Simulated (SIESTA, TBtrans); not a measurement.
# Transport through 5 atomic layers of AlAs(001), As-terminated, between Au(100) leads (relaxed at zero bias, lead layers held), part 3 of 4

Aim: how much does the transmission of 5 atomic layers of AlAs(001), As-terminated, between Au(100) leads (relaxed at zero bias, lead layers held) hang on the level of theory, and what does each level cost? The current runs along the third cell vector; the first and last atoms are layers of the leads.

SIESTA 5.4.2 and TBtrans 5.4.2; PBE, numerical atomic orbitals (DZP), PseudoDojo norm-conserving files converted to PSML; other levels are named step by step (the session's first sound run).

So far. Step 3 (Bulk run of the lead): SIESTA lists orbital radii in bohr. The longest on the lead's atoms, 6.13 bohr, is 3.24 Å, so two such orbitals overlap up to 6.49 Å; the nearest atoms of layers two apart are 10.63 Å apart. The projectors of the pseudopotentials let the Hamiltonian reach a little farther than the overlap. Step 4 (Self-consistent junction, 0 V, case PBE, DZP, periodic): This run is periodic; the leads' self-energies come in only at the next step.

### Step 5. T(E) at 0 V, case PBE, DZP, periodic

This step: PBE, numerical atomic orbitals (DZP), PseudoDojo norm-conserving files converted to PSML; Hamiltonian of the periodic cell between leads' self-energies (TBtrans 5.4.2).

T(E) comes from the Green function of the saved Hamiltonian with both leads attached, energy by energy.

Contents of TBT.fdf:

```
TS.Voltage 0 eV
TBT.HS DEV.TSHS
%block TBT.k
  12 0 0 0.0
  0 12 0 0.0
  0 0 1 0.0
%endblock TBT.k
%block TBT.Contour.line
  from -1.02 eV to 1.02 eV
  delta 0.04 eV
  method mid-rule
%endblock TBT.Contour.line
TBT.T.Bulk true
TBT.DOS.Gf true
TBT.T.Eig 0
TBT.Elecs.Eta 0.0001 eV
%include DEV.fdf
```

On the command line:

```bash
$ OMP_NUM_THREADS=1 mpirun -n 4 tbtrans TBT.fdf > periodic.tbt0.out
```

Log:

```text
[set-up: chosen lines alone; mixer, timer, moment and ruler lines and repeats of a warning are left out throughout]
                           *  WELCOME TO TBtrans  *
reinit: Reading from file TBT.fdf
reinit: System Label: DEV
tbt: Number of transport k-points = 74
tbt: Electronic temperature (reference)             =  300.0000 K
tbt: No applied bias
tbt:           >> Electrodes <<
tbt: >> Left
tbt:   Chemical shift                               =    0.000000 eV
tbt:   Electronic temperature                       =  300.000000 K
tbt:   Electrode self-energy imaginary Eta          =  0.1000E-03 eV
tbt: >> Right
tbt:   Chemical shift                               =    0.000000 eV
tbt:   Electronic temperature                       =  300.000000 K
tbt:   Electrode self-energy imaginary Eta          =  0.1000E-03 eV
ts:              >> TBtrans contour <<
 Left principal cell is perfect!
 Right principal cell is perfect!
Region (15): [A]-device
  [ 9 -- 23 ]
  [ 1 -- 8 ]
  [ 9 -- 14 ]
  [ 24 -- 31 ]
  [ 18 -- 23 ]
Region (4): [TRI] device region
tbt: [memory] sum of electrode and sparse: 9.697 MB
tbt: Estimated file size of DEV.TBT.nc: 8.316 MB
[...]
Currents (ensure entire Fermi function window):
Left -> Right, V [V] / I [A]:  0.00000     V /  0.00000     A
Left -> Right, V [V] / P [W]:  0.00000     V /  0.00000     W
```

It took 3.5 min on 4 MPI ranks of Intel Xeon Platinum 8252C at 3.80GHz (Skylake/Cascade Lake), shared host; peak memory 0.24 GiB.

This step gave:

* transmission at the Fermi level: 0.3014
* open channels of the lead: 1.923
* conductance: 0.3118 G₀
* conductance per area: 1.39e14 S/m²

One spin. The transmission by energy, zero at the Fermi level:

```
energy (eV)  transmission
     -1.000         0.333
     -0.920         0.350
     -0.880         0.362
     -0.840         0.403
     -0.800         0.394
     -0.720         0.353
     -0.640         0.315
     -0.600         0.290
     -0.520         0.255
     -0.440         0.272
     -0.360         0.309
     -0.320         0.320
     -0.240         0.338
     -0.160         0.341
     -0.120         0.339
     -0.080         0.355
     -0.040         0.327
      0.000         0.301
      0.040         0.294
      0.080         0.319
      0.120         0.309
      0.160         0.306
      0.240         0.384
      0.280         0.394
      0.320         0.355
      0.360         0.338
      0.440         0.319
      0.520         0.310
      0.600         0.314
      0.640         0.318
      0.720         0.332
      0.800         0.360
      0.880         0.389
      0.920         0.401
      1.000         0.413
```

At the mean Fermi level; k in fractions of b1, b2. Transmission by k, the first 40 of 74 rows:

```
      k1       k2    weight         t
 -0.4167        0   0.01389    0.6754
 -0.3333        0   0.01389    0.5836
   -0.25        0   0.01389    0.6113
 -0.1667        0   0.01389     0.571
-0.08333        0   0.01389    0.4901
       0        0  0.006944    0.5754
     0.5        0  0.006944    0.7369
 -0.4167  0.08333   0.01389    0.3456
 -0.3333  0.08333   0.01389    0.2486
   -0.25  0.08333   0.01389     0.165
 -0.1667  0.08333   0.01389    0.5531
-0.08333  0.08333   0.01389    0.7106
       0  0.08333   0.01389     0.486
 0.08333  0.08333   0.01389    0.7106
  0.1667  0.08333   0.01389    0.5531
    0.25  0.08333   0.01389     0.165
  0.3333  0.08333   0.01389    0.2486
  0.4167  0.08333   0.01389    0.3456
     0.5  0.08333   0.01389    0.4099
 -0.4167   0.1667   0.01389    0.5296
 -0.3333   0.1667   0.01389    0.3711
   -0.25   0.1667   0.01389    0.2621
 -0.1667   0.1667   0.01389    0.1057
-0.08333   0.1667   0.01389    0.5755
       0   0.1667   0.01389    0.5753
 0.08333   0.1667   0.01389    0.5755
  0.1667   0.1667   0.01389    0.1057
    0.25   0.1667   0.01389    0.2621
  0.3333   0.1667   0.01389    0.3711
  0.4167   0.1667   0.01389    0.5296
     0.5   0.1667   0.01389     0.601
 -0.4167     0.25   0.01389   0.01166
 -0.3333     0.25   0.01389   0.01505
   -0.25     0.25   0.01389  0.003659
 -0.1667     0.25   0.01389    0.2561
-0.08333     0.25   0.01389    0.1686
       0     0.25   0.01389    0.6202
 0.08333     0.25   0.01389    0.1686
  0.1667     0.25   0.01389    0.2561
    0.25     0.25   0.01389  0.003659
```

Mulliken DOS an atom, one spin over height of the atomic layer and energy from the Fermi level.

Values in states/eV, 22 rows by 10 columns, each cell a mean:
```
0.134 0.118 0.118 0.108 0.070 0.107 0.116 0.114 0.129 0.148
0.132 0.118 0.116 0.101 0.068 0.100 0.114 0.114 0.128 0.141
0.132 0.119 0.116 0.096 0.066 0.095 0.114 0.115 0.126 0.136
0.131 0.117 0.116 0.089 0.063 0.088 0.114 0.112 0.125 0.136
0.131 0.115 0.117 0.084 0.061 0.083 0.115 0.111 0.126 0.142
0.129 0.115 0.121 0.081 0.061 0.080 0.119 0.111 0.127 0.145
0.137 0.126 0.133 0.082 0.062 0.081 0.133 0.123 0.131 0.145
0.151 0.146 0.184 0.093 0.070 0.100 0.192 0.214 0.291 0.290
0.135 0.175 0.317 0.117 0.079 0.121 0.312 0.229 0.253 0.245
0.125 0.152 0.242 0.098 0.074 0.097 0.239 0.148 0.122 0.130
0.129 0.154 0.234 0.096 0.078 0.095 0.232 0.151 0.126 0.136
0.141 0.164 0.242 0.097 0.086 0.095 0.232 0.161 0.138 0.157
0.140 0.159 0.226 0.090 0.081 0.089 0.220 0.159 0.137 0.152
0.152 0.163 0.212 0.084 0.075 0.083 0.208 0.153 0.150 0.136
0.143 0.166 0.214 0.084 0.075 0.084 0.214 0.160 0.144 0.150
0.152 0.169 0.242 0.091 0.083 0.091 0.240 0.169 0.144 0.145
0.139 0.160 0.217 0.089 0.080 0.090 0.218 0.160 0.137 0.137
0.129 0.148 0.182 0.079 0.079 0.080 0.183 0.149 0.128 0.128
0.130 0.151 0.182 0.080 0.080 0.080 0.182 0.151 0.126 0.126
0.154 0.178 0.221 0.093 0.085 0.094 0.221 0.180 0.152 0.144
0.156 0.179 0.216 0.089 0.086 0.089 0.215 0.179 0.151 0.140
0.166 0.173 0.189 0.086 0.086 0.087 0.190 0.174 0.159 0.161
```
Columns: height of the atomic layer (Å) from 9.33 to 24.5 (not evenly spaced); rows upwards: energy from the Fermi level (eV) from -1 to 1.

One spin. The open channels of the lead by energy, zero at the Fermi level:

```
energy (eV)  open channels of the lead
     -1.000                       1.62
     -0.960                       1.62
     -0.880                       1.56
     -0.840                       1.62
     -0.800                       1.62
     -0.720                       1.67
     -0.680                       1.67
     -0.640                       1.70
     -0.560                       1.70
     -0.520                       1.76
     -0.440                       1.78
     -0.400                       1.78
     -0.360                       1.78
     -0.280                       1.81
     -0.240                       1.81
     -0.200                       1.81
     -0.120                       1.87
     -0.080                       1.92
     -0.040                       1.92
      0.000                       1.92
      0.040                       1.92
      0.080                       1.87
      0.120                       1.87
      0.200                       1.92
      0.240                       1.92
      0.280                       1.92
      0.360                       1.98
      0.400                       1.98
      0.440                       1.98
      0.520                       1.92
      0.560                       1.98
      0.640                       1.98
      0.680                       1.98
      0.720                       2.01
      0.800                       2.06
      0.840                       2.06
      0.880                       2.06
      0.960                       2.09
      1.000                       2.15
```

One spin; device region. The density of states, device by energy, zero at the Fermi level; read off at these points:

```
energy (eV)  density of states, device (states/eV)
     -1.000                                   2.36
     -0.960                                   2.29
     -0.880                                   2.14
     -0.840                                   2.70
     -0.800                                   2.44
     -0.720                                   1.99
     -0.680                                   1.95
     -0.640                                   1.96
     -0.560                                   1.96
     -0.520                                   2.03
     -0.480                                   2.40
     -0.440                                   2.37
     -0.400                                   2.24
     -0.360                                   2.26
     -0.280                                   2.28
     -0.240                                   2.17
     -0.200                                   2.12
     -0.120                                   2.27
     -0.080                                   2.46
     -0.040                                   2.22
      0.000                                   2.06
      0.040                                   2.13
      0.080                                   2.17
      0.120                                   2.03
      0.200                                   2.38
      0.240                                   2.50
      0.280                                   5.39
      0.360                                   1.94
      0.400                                   1.85
      0.440                                   1.75
      0.520                                   1.71
      0.560                                   1.71
      0.640                                   1.70
      0.680                                   1.71
      0.720                                   1.72
      0.800                                   1.74
      0.840                                   1.77
      0.880                                   1.76
      0.960                                   1.81
      1.000                                   1.81
```

The conductance is 0.312 G0. By hand: With G0 = 2e²/h = 77.48 µS, G = 0.312 × 77.48 µS = 24.2 µS, a resistance of 41.4 kΩ a cell. Per area that is a resistance of 0.00720 Ω µm², or 6.03 fΩ m² once the contact resistance of the lead's 1.916 channels (thermal mean) is taken off.

### Step 6. The junction at zero bias, case basis SZP

This step: PBE, numerical atomic orbitals (SZP), PseudoDojo norm-conserving files converted to PSML; periodic run of the junction (SIESTA 5.4.2).

Changed here: basis SZP. A smaller basis is cheaper as a rule and a larger one more complete; the conductance shows what that is worth. The electrode was run again at this level first.

Contents of DEV.fdf:

```
SystemLabel DEV
NumberOfAtoms 31
NumberOfSpecies 3
%block ChemicalSpeciesLabel
  1 79 Au
  2 33 As
  3 13 Al
%endblock ChemicalSpeciesLabel
LatticeConstant 1.0 Ang
%block LatticeVectors
  4.170000 0.000000 0.000000
  0.000000 4.170000 0.000000
  0.000000 0.000000 33.805498
%endblock LatticeVectors
AtomicCoordinatesFormat Ang
%block AtomicCoordinatesAndAtomicSpecies
  0.000000 0.000000 1.042500 1
  2.085000 2.085000 1.042500 1
  2.085000 0.000000 3.127500 1
  0.000000 2.085000 3.127500 1
  0.000000 0.000000 5.212500 1
  2.085000 2.085000 5.212500 1
  2.085000 0.000000 7.297500 1
  0.000000 2.085000 7.297500 1
  0.000000 0.000000 9.339099 1
  2.085000 2.085000 9.321102 1
  2.085000 0.000000 11.279575 1
  0.000000 2.085000 11.524235 1
  -0.000000 0.000000 13.186073 2
  2.085000 0.000000 14.519464 3
  2.085000 2.085000 15.864163 2
  -0.000000 2.085000 17.204542 3
  -0.000000 -0.000000 18.540351 2
  2.085000 0.000000 20.193854 1
  0.000000 2.085000 20.439947 1
  0.000000 0.000000 22.386804 1
  2.085000 2.085000 22.405243 1
  2.085000 0.000000 24.446928 1
  0.000000 2.085000 24.454781 1
  0.000000 0.000000 26.507998 1
  2.085000 2.085000 26.507998 1
  2.085000 0.000000 28.592998 1
  0.000000 2.085000 28.592998 1
  0.000000 0.000000 30.677998 1
  2.085000 2.085000 30.677998 1
  2.085000 0.000000 32.762998 1
  0.000000 2.085000 32.762998 1
%endblock AtomicCoordinatesAndAtomicSpecies
XC.Functional GGA
XC.Authors PBE
PAO.BasisSize SZP
PAO.EnergyShift 0.01 Ry
PAO.SplitNorm 0.15
Mesh.Cutoff 300 Ry
ElectronicTemperature 300 K
Spin non-polarized
MaxSCFIterations 200
SCF.MustConverge true
SCF.DM.Tolerance 0.0001
SCF.H.Tolerance 0.001 eV
SCF.Mixer.Method Pulay
SCF.Mixer.Weight 0.05
SCF.Mixer.History 10
WriteMullikenPop 1
%block kgrid.MonkhorstPack
  6 0 0 0.0
  0 6 0 0.0
  0 0 2 0.0
%endblock kgrid.MonkhorstPack
%block TS.Elecs
  Left
  Right
%endblock TS.Elecs
%block TS.Elec.Left
  HS ELEC.TSHS
  DM-init bulk
  chemical-potential Left
  semi-inf-direction -A3
  electrode-position 1
  bulk true
  Eta 0.0001 eV
  Out-of-core true
  tbt.Out-of-core false
%endblock TS.Elec.Left
%block TS.Elec.Right
  HS ELEC.TSHS
  DM-init bulk
  chemical-potential Right
  semi-inf-direction +A3
  electrode-position end -1
  bulk true
  Eta 0.0001 eV
  Out-of-core true
  tbt.Out-of-core false
%endblock TS.Elec.Right
%block TS.ChemPots
  Left
  Right
%endblock TS.ChemPots
%block TS.ChemPot.Left
  mu V/2
  contour.eq
    begin
      C-Left
      T-Left
    end
%endblock TS.ChemPot.Left
%block TS.Contour.C-Left
  part circle
  from -130.0 eV + V/2 to -10 kT + V/2
  points 40
  method g-legendre
%endblock TS.Contour.C-Left
%block TS.Contour.T-Left
  part tail
  from prev to inf
  points 10
  method g-fermi
%endblock TS.Contour.T-Left
%block TS.ChemPot.Right
  mu -V/2
  contour.eq
    begin
      C-Right
      T-Right
    end
%endblock TS.ChemPot.Right
%block TS.Contour.C-Right
  part circle
  from -130.0 eV - V/2 to -10 kT - V/2
  points 40
  method g-legendre
%endblock TS.Contour.C-Right
%block TS.Contour.T-Right
  part tail
  from prev to inf
  points 10
  method g-fermi
%endblock TS.Contour.T-Right
TS.Elecs.Neglect.Principal true
TS.Contours.Eq.Pole 2.5 eV
%block TS.Contours.nEq
  neq
%endblock TS.Contours.nEq
%block TS.Contour.nEq.neq
  part line
  from -|V|/2 - 5 kT to |V|/2 + 5 kT
  delta 0.02 eV
  method mid-rule
%endblock TS.Contour.nEq.neq
Diag.ParallelOverK true
SaveElectrostaticPotential true
DM.UseSaveDM true
SolutionMethod diagon
TS.HS.Save true
```

On the command line:

```bash
$ OMP_NUM_THREADS=1 mpirun -n 4 siesta DEV.fdf > szp.scf0.out
```

Log:

```text
[...]
initatomlists: Number of atoms, orbitals, and projectors:     31   398   740
siesta: k-grid: Number of k-points = 46
Attempting to read DM from file... Failed...
InitMesh: MESH = 48 x 48 x 360 = 829440
[...]
iscf     Eharris(eV)        E_KS(eV)     FreeEng(eV)     dDmax    Ef(eV) dHmax(eV)
[...]
scf:   22  -113586.282905  -113586.282901  -113586.301173  0.000062 -1.976507  0.003208
   scf:   23  -113586.282912  -113586.282907  -113586.301180  0.000212 -1.977148  0.001355
   scf:   24  -113586.282907  -113586.282907  -113586.301180  0.000013 -1.977210  0.001006
   scf:   25  -113586.282908  -113586.282908  -113586.301180  0.000034 -1.977263  0.000616
[...]
SCF Convergence by DM+H criterion
max |DM_out - DM_in|         :     0.0000338051
max |H_out - H_in|      (eV) :     0.0006161088
SCF cycle converged after 25 iterations
siesta:         Total = -113586.282908
siesta:         Fermi =      -1.977263
Job completed
```

It took 82 s on 4 MPI ranks; peak memory 1.1 GiB.

Numbers from this step:

```yaml
free_energy: -113586.3012 eV
fermi_energy: -1.977 eV
orbitals: 398
lead_step: -0.01784 eV
```

Counted from each run's Fermi level, the end layer's on-site energies lie 0.018 eV from those of the bulk electrode, a small step on average. The largest force on an atom between the electrode layers is 0.94 eV/Å.

(Part 3 of 4 ends here.)

[Logs are printed without paths, hosts, clocks, repeated set-up lines and the standing remarks that a program may print on its own settings, such as how far it seeks lower states.]

[Hosts, paths, dates, database ids (printed as entryN), source tags and the programs' standing remarks are cut or masked in the printed files.]

[The hand estimate by Mott's formula is printed only where it lies within 25 % of the full integral.]
